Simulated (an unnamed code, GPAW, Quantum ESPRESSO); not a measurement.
# PbO2: valence-band photoemission, part 3 of 7

Aim: the valence spectrum of PbO2 from He I to hard X-rays, and which orbitals make each feature.

unnamed code, Quantum ESPRESSO 7.5 and GPAW 26.7.0; DFT, PBE, plane-wave PAW, default files, scalar-relativistic (the session's first sound run).

So far. Step 2 (The base run): At this lattice the functional leaves a pressure of 8.9 GPa, which widens the bands against the functional's own equilibrium.

### 5. The same cell in Quantum ESPRESSO

This step: DFT, PBE, plane waves, ultrasoft GBRV pseudopotentials, scalar-relativistic (Quantum ESPRESSO 7.5).

The main run's cell is run in Quantum ESPRESSO, with other potentials, to see which digits hang on the program.

scf.in

```
&control
  calculation = 'scf'
  prefix = 'pes'
  outdir = './tmp'
  pseudo_dir = './pp'
  tprnfor = .true.
  tstress = .true.
/
&system
  ibrav = 0
  nat = 6
  ntyp = 2
  ecutwfc = 40.0
  ecutrho = 200.0
  occupations = 'smearing'
  nbnd = 42
  smearing = 'fd'
  degauss = 0.00147
/
&electrons
  conv_thr = 3.6e-08
  mixing_beta = 0.5
  electron_maxstep = 120
/
ATOMIC_SPECIES
Pb 207.2000 pb_pbe_v1.uspp.F.UPF
O 15.9990 o_pbe_v1.2.uspp.F.UPF
CELL_PARAMETERS angstrom
 4.957700000 0.000000000 0.000000000
 0.000000000 4.957700000 0.000000000
 0.000000000 0.000000000 3.387900000
ATOMIC_POSITIONS crystal
Pb 0.500000000 0.500000000 0.500000000
Pb 0.000000000 0.000000000 0.000000000
O 0.807200000 0.192800000 0.500000000
O 0.692800000 0.692800000 0.000000000
O 0.192800000 0.807200000 0.500000000
O 0.307200000 0.307200000 0.000000000
K_POINTS automatic
6 6 8 0 0 0
```

Started as:

```
OMP_NUM_THREADS=1 mpirun -n 4 pw.x -nk 4 -in scf.in > scf.out
```

What it wrote:

```text
Program PWSCF v.7.5 starts

     This program is part of the open-source Quantum ESPRESSO suite
     for quantum simulation of materials; please cite
         "P. Giannozzi et al., J. Phys.:Condens. Matter 21 395502 (2009);
         "P. Giannozzi et al., J. Phys.:Condens. Matter 29 465901 (2017);
         "P. Giannozzi et al., J. Chem. Phys. 152 154105 (2020);
          URL
     in publications or presentations arising from this work. More details at

     Parallel version (MPI & OpenMP), running on       4 processor cores
     Number of MPI processes:                 4
     Threads/MPI process:                     1

     MPI processes distributed on     1 nodes
     245583 MiB available memory on the printing compute node when the environment starts

     Current dimensions of program PWSCF are:
     Max number of different atomic species (ntypx) = 10
     Max number of k-points (npk) =  40000
     Max angular momentum in pseudopotentials (lmaxx) =  4
     Message from routine setup:
     using ibrav=0 with symmetry is DISCOURAGED, use correct ibrav instead

     K-points division:     npool     =       4
     Subspace diagonalization in iterative solution of the eigenvalue problem:
     a serial algorithm will be used

     G-vector sticks info
     --------------------
     sticks:   dense  smooth     PW     G-vecs:    dense   smooth      PW
     Sum        1389    1109    349                26921    19125    3299

     Using Slab Decomposition

     bravais-lattice index     =            0
     lattice parameter (alat)  =       9.3687  a.u.
     unit-cell volume          =     561.9371 (a.u.)^3
     number of atoms/cell      =            6
     number of atomic types    =            2
     number of electrons       =        52.00
     number of Kohn-Sham states=           42
     kinetic-energy cutoff     =      40.0000  Ry
     charge density cutoff     =     200.0000  Ry
     scf convergence threshold =      3.6E-08
     mixing beta               =       0.5000
     number of iterations used =            8  plain     mixing
     Exchange-correlation= SLA  PW   PBE  PBE
                           (   1   4   3   4   0   0   0)

     celldm(1)=   9.368695  celldm(2)=   0.000000  celldm(3)=   0.000000
     celldm(4)=   0.000000  celldm(5)=   0.000000  celldm(6)=   0.000000

     crystal axes: (cart. coord. in units of alat)
               a(1) = (   1.000000   0.000000   0.000000 )
               a(2) = (   0.000000   1.000000   0.000000 )
               a(3) = (   0.000000   0.000000   0.683361 )

     reciprocal axes: (cart. coord. in units 2 pi/alat)
               b(1) = (  1.000000  0.000000  0.000000 )
               b(2) = (  0.000000  1.000000  0.000000 )
               b(3) = (  0.000000  0.000000  1.463355 )

     PseudoPot. # 1 for Pb read from file:
     ./pp/pb_pbe_v1.uspp.F.UPF
     Pseudo is Ultrasoft + core correction, Zval = 14.0
     Generated by new atomic code, or converted to UPF format
     Using radial grid of  899 points,  6 beta functions with:
                l(1) =   0
                l(2) =   0
                l(3) =   1
                l(4) =   1
                l(5) =   2
                l(6) =   2
     Q(r) pseudized with  6 coefficients,  rinner =    1.000   1.000   1.000
                                                       1.000   1.000

     PseudoPot. # 2 for O  read from file:
     ./pp/o_pbe_v1.2.uspp.F.UPF
     Pseudo is Ultrasoft + core correction, Zval =  6.0
     Generated by new atomic code, or converted to UPF format
     Using radial grid of  737 points,  5 beta functions with:
                l(1) =   0
                l(2) =   0
                l(3) =   1
                l(4) =   1
                l(5) =   2
     Q(r) pseudized with  8 coefficients,  rinner =    0.900   0.900   0.900
                                                       0.900   0.900

     atomic species   valence    mass     pseudopotential
     Pb               14.00   207.20000     Pb( 1.00)
     O                 6.00    15.99900     O ( 1.00)

     16 Sym. Ops., with inversion, found ( 8 have fractional translation)

   Cartesian axes

     site n.     atom                  positions (alat units)
         1        Pb     tau(   1) = (   0.5000000   0.5000000   0.3416806  )
         2        Pb     tau(   2) = (   0.0000000   0.0000000   0.0000000  )
         3        O      tau(   3) = (   0.8072000   0.1928000   0.3416806  )
         4        O      tau(   4) = (   0.6928000   0.6928000   0.0000000  )
         5        O      tau(   5) = (   0.1928000   0.8072000   0.3416806  )
         6        O      tau(   6) = (   0.3072000   0.3072000   0.0000000  )

     number of k points=    50  Fermi-Dirac smearing, width (Ry)=  0.0015
                       cart. coord. in units 2pi/alat
        k(    1) = (   0.0000000   0.0000000   0.0000000), wk =   0.0069444
        k(    2) = (   0.0000000   0.0000000   0.1829194), wk =   0.0138889
        k(    3) = (   0.0000000   0.0000000   0.3658387), wk =   0.0138889
        k(    4) = (   0.0000000   0.0000000   0.5487581), wk =   0.0138889
        k(    5) = (   0.0000000   0.0000000  -0.7316774), wk =   0.0069444
        k(    6) = (   0.0000000   0.1666667   0.0000000), wk =   0.0277778
        k(    7) = (   0.0000000   0.1666667   0.1829194), wk =   0.0555556
        k(    8) = (   0.0000000   0.1666667   0.3658387), wk =   0.0555556
        k(    9) = (   0.0000000   0.1666667   0.5487581), wk =   0.0555556
        k(   10) = (   0.0000000   0.1666667  -0.7316774), wk =   0.0277778
        k(   11) = (   0.0000000   0.3333333   0.0000000), wk =   0.0277778
        k(   12) = (   0.0000000   0.3333333   0.1829194), wk =   0.0555556
        k(   13) = (   0.0000000   0.3333333   0.3658387), wk =   0.0555556
        k(   14) = (   0.0000000   0.3333333   0.5487581), wk =   0.0555556
        k(   15) = (   0.0000000   0.3333333  -0.7316774), wk =   0.0277778
        k(   16) = (   0.0000000  -0.5000000   0.0000000), wk =   0.0138889
[...]
k(   43) = (   0.3333333  -0.5000000   0.3658387), wk =   0.0555556
        k(   44) = (   0.3333333  -0.5000000   0.5487581), wk =   0.0555556
        k(   45) = (   0.3333333  -0.5000000  -0.7316774), wk =   0.0277778
        k(   46) = (  -0.5000000  -0.5000000   0.0000000), wk =   0.0069444
        k(   47) = (  -0.5000000  -0.5000000   0.1829194), wk =   0.0138889
        k(   48) = (  -0.5000000  -0.5000000   0.3658387), wk =   0.0138889
        k(   49) = (  -0.5000000  -0.5000000   0.5487581), wk =   0.0138889
[...]
7.9402   8.4302   8.8396  13.0016  15.0194  15.0194  17.3018  19.1333
    19.1494  19.4841  19.6721  19.6721  20.3526  20.4679  22.4265  23.5451
    25.7020  25.7020

          k = 0.0000 0.0000 0.3658 (  2425 PWs)   bands (ev):

    -9.4591  -9.4547  -8.8738  -8.8738  -6.9572  -6.7325  -6.6334  -6.5916
    -6.5916  -6.5280  -6.5213  -5.6847  -5.6847  -4.8324   0.1899   3.4981
     5.0692   5.4999   5.4999   6.4749   6.4749   6.6115   6.7103   7.8879
     7.8879   8.1449  10.3158  13.1221  16.2686  16.2686  16.6924  19.1468
    19.1482  19.4877  19.4877  19.5160  20.3065  20.5230  22.4710  22.5722
    24.2866  24.2866

          k = 0.0000 0.0000 0.5488 (  2385 PWs)   bands (ev):

    -9.2032  -9.2032  -9.1943  -9.1430  -6.6901  -6.6408  -6.6408  -6.6037
[...]
23.4601  23.4601

          k = 0.0000 0.0000-0.7317 (  2372 PWs)   bands (ev):

[...]
23.2049  23.2049

          k = 0.0000 0.1667 0.0000 (  2407 PWs)   bands (ev):

[...]
25.6125  26.2750

          k = 0.0000 0.1667 0.1829 (  2413 PWs)   bands (ev):

[...]
24.9125  25.7890

          k = 0.0000 0.1667 0.3658 (  2409 PWs)   bands (ev):

[...]
23.8529  25.1028

          k = 0.0000 0.1667 0.5488 (  2412 PWs)   bands (ev):

[...]
23.3068  24.1496

          k = 0.0000 0.1667-0.7317 (  2388 PWs)   bands (ev):

[...]
23.4221  23.4221

          k = 0.0000 0.3333 0.0000 (  2405 PWs)   bands (ev):

[...]
24.8588  25.3290

          k = 0.0000 0.3333 0.1829 (  2416 PWs)   bands (ev):

[...]
24.2427  25.6962

          k = 0.0000 0.3333 0.3658 (  2405 PWs)   bands (ev):

[...]
23.3382  25.5484

          k = 0.0000 0.3333 0.5488 (  2390 PWs)   bands (ev):

[...]
23.1239  24.4683

          k = 0.0000 0.3333-0.7317 (  2394 PWs)   bands (ev):

[...]
k = 0.0000-0.5000 0.0000 (  2382 PWs)   bands (ev):

[...]
k = 0.0000-0.5000 0.1829 (  2414 PWs)   bands (ev):

[...]
k = 0.0000-0.5000 0.3658 (  2408 PWs)   bands (ev):

[...]
k = 0.0000-0.5000 0.5488 (  2390 PWs)   bands (ev):

[...]
k = 0.0000-0.5000-0.7317 (  2380 PWs)   bands (ev):

[...]
k = 0.1667 0.1667 0.0000 (  2421 PWs)   bands (ev):

[...]
k = 0.1667 0.1667 0.1829 (  2415 PWs)   bands (ev):

[...]
k = 0.1667 0.1667 0.3658 (  2413 PWs)   bands (ev):

[...]
k = 0.1667 0.1667 0.5488 (  2394 PWs)   bands (ev):

[...]
k = 0.1667 0.1667-0.7317 (  2386 PWs)   bands (ev):

[...]
k = 0.1667 0.3333 0.0000 (  2413 PWs)   bands (ev):

[...]
k = 0.1667 0.3333 0.1829 (  2408 PWs)   bands (ev):

[...]
k = 0.1667 0.3333 0.3658 (  2402 PWs)   bands (ev):

[...]
k = 0.1667 0.3333 0.5488 (  2394 PWs)   bands (ev):

[...]
k = 0.1667 0.3333-0.7317 (  2392 PWs)   bands (ev):

[...]
k = 0.1667-0.5000 0.0000 (  2406 PWs)   bands (ev):

[...]
k = 0.1667-0.5000 0.1829 (  2390 PWs)   bands (ev):

[...]
k = 0.1667-0.5000 0.3658 (  2396 PWs)   bands (ev):

[...]
k = 0.1667-0.5000 0.5488 (  2400 PWs)   bands (ev):

[...]
k = 0.1667-0.5000-0.7317 (  2380 PWs)   bands (ev):

[...]
k = 0.3333 0.3333 0.0000 (  2400 PWs)   bands (ev):

[...]
k = 0.3333 0.3333 0.1829 (  2404 PWs)   bands (ev):

[...]
k = 0.3333 0.3333 0.3658 (  2401 PWs)   bands (ev):

[...]
k = 0.3333 0.3333 0.5488 (  2400 PWs)   bands (ev):

[...]
k = 0.3333 0.3333-0.7317 (  2392 PWs)   bands (ev):

[...]
k = 0.3333-0.5000 0.0000 (  2388 PWs)   bands (ev):

[...]
k = 0.3333-0.5000 0.1829 (  2400 PWs)   bands (ev):

[...]
k = 0.3333-0.5000 0.3658 (  2392 PWs)   bands (ev):

[...]
24.5449  24.5449

          k = 0.3333-0.5000 0.5488 (  2392 PWs)   bands (ev):

[...]
24.3418  24.3418

          k = 0.3333-0.5000-0.7317 (  2412 PWs)   bands (ev):

[...]
24.1822  24.1822

          k =-0.5000-0.5000 0.0000 (  2404 PWs)   bands (ev):

[...]
25.7964  25.7964

          k =-0.5000-0.5000 0.1829 (  2416 PWs)   bands (ev):

[...]
25.1404  25.1405

          k =-0.5000-0.5000 0.3658 (  2388 PWs)   bands (ev):

[...]
24.3491  24.3491

          k =-0.5000-0.5000 0.5488 (  2404 PWs)   bands (ev):

[...]
4.7682   4.7682   6.2461   6.2461   6.5719   6.5719   7.8557   7.8557
     7.9237   7.9237  11.4933  11.4933  16.9212  16.9212  18.3494  18.3494
    18.4463  18.4463  19.1544  19.1544  21.6035  21.6035  23.8660  23.8660
    24.2903  24.2903

          k =-0.5000-0.5000-0.7317 (  2408 PWs)   bands (ev):

    -9.3549  -9.3549  -9.0092  -9.0092  -6.6679  -6.6679  -6.5476  -6.5476
    -6.4905  -6.4905  -6.0798  -6.0798  -4.8943  -4.8943   0.5055   0.5055
     4.4608   4.4608   6.4915   6.4915   6.6286   6.6286   7.7730   7.7730
     7.9165   7.9165  11.4301  11.4301  16.9230  16.9230  18.4517  18.4517
    18.4758  18.4758  19.1550  19.1550  21.8632  21.8632  23.6015  23.6015
    24.1106  24.1106

     the Fermi energy is     8.4957 ev

!    total energy              =    -457.27731517 Ry
     estimated scf accuracy    <       0.00000003 Ry
     smearing contrib. (-TS)   =      -0.00001300 Ry
     internal energy E=F+TS    =    -457.27730218 Ry

     The total energy is F=E-TS. E is the sum of the following terms:
     one-electron contribution =     -97.20907782 Ry
     hartree contribution      =      88.97119241 Ry
     xc contribution           =    -156.31219507 Ry
     ewald contribution        =    -292.72722169 Ry

     convergence has been achieved in   7 iterations

     negative rho (up, down):  3.246E-02 0.000E+00

     Forces acting on atoms (cartesian axes, Ry/au):

     atom    1 type  1   force =     0.00000000    0.00000000   -0.00000000
     atom    2 type  1   force =     0.00000000    0.00000000    0.00000000
     atom    3 type  2   force =    -0.00150452    0.00150452    0.00000000
     atom    4 type  2   force =     0.00150452    0.00150452   -0.00000000
     atom    5 type  2   force =     0.00150452   -0.00150452   -0.00000000
     atom    6 type  2   force =    -0.00150452   -0.00150452    0.00000000

     Total force =     0.004255     Total SCF correction =     0.000023

     Computing stress (Cartesian axis) and pressure

     negative rho (up, down):  3.246E-02 0.000E+00
          total   stress  (Ry/bohr**3)                   (kbar)     P=       84.25
   0.00053379   0.00000000   0.00000000           78.52        0.00        0.00
   0.00000000   0.00053379   0.00000000            0.00       78.52        0.00
   0.00000000   0.00000000   0.00065053            0.00        0.00       95.70

     XML data file, charge density, pseudopotentials, collected wavefunctions

     Called by init_run:

     Called by electrons:

     Called by c_bands:

     Called by *egterg:

     Called by h_psi:

     General routines

     Parallel routines

=------------------------------------------------------------------------------=
   JOB DONE.
=------------------------------------------------------------------------------=
```

Numbers from this step:

* free energy: -6221.5748 eV
* Fermi energy: 8.496 eV
* pressure: 8.425 GPa

The run ends at a pressure of 8.43 GPa, with forces up to 0.055 eV/Å.

(Part 3 of 7 ends here.)

[Logs are printed without paths, hosts, clocks, repeated set-up lines and the standing remarks that a program may print on its own settings, such as how far it seeks lower states.]

[Hosts, paths, dates, database ids (printed as entryN), source tags and the programs' standing remarks are cut or masked in the printed files.]

[Maps of the electrostatic potential energy from the unnamed code leave out the sawtooth potential of an applied field or a dipole correction, so their vacuum need not be flat; work functions include it.]

[Peak lists hold at most the 14 tallest peaks of each spectrum; further lines can be left out.]
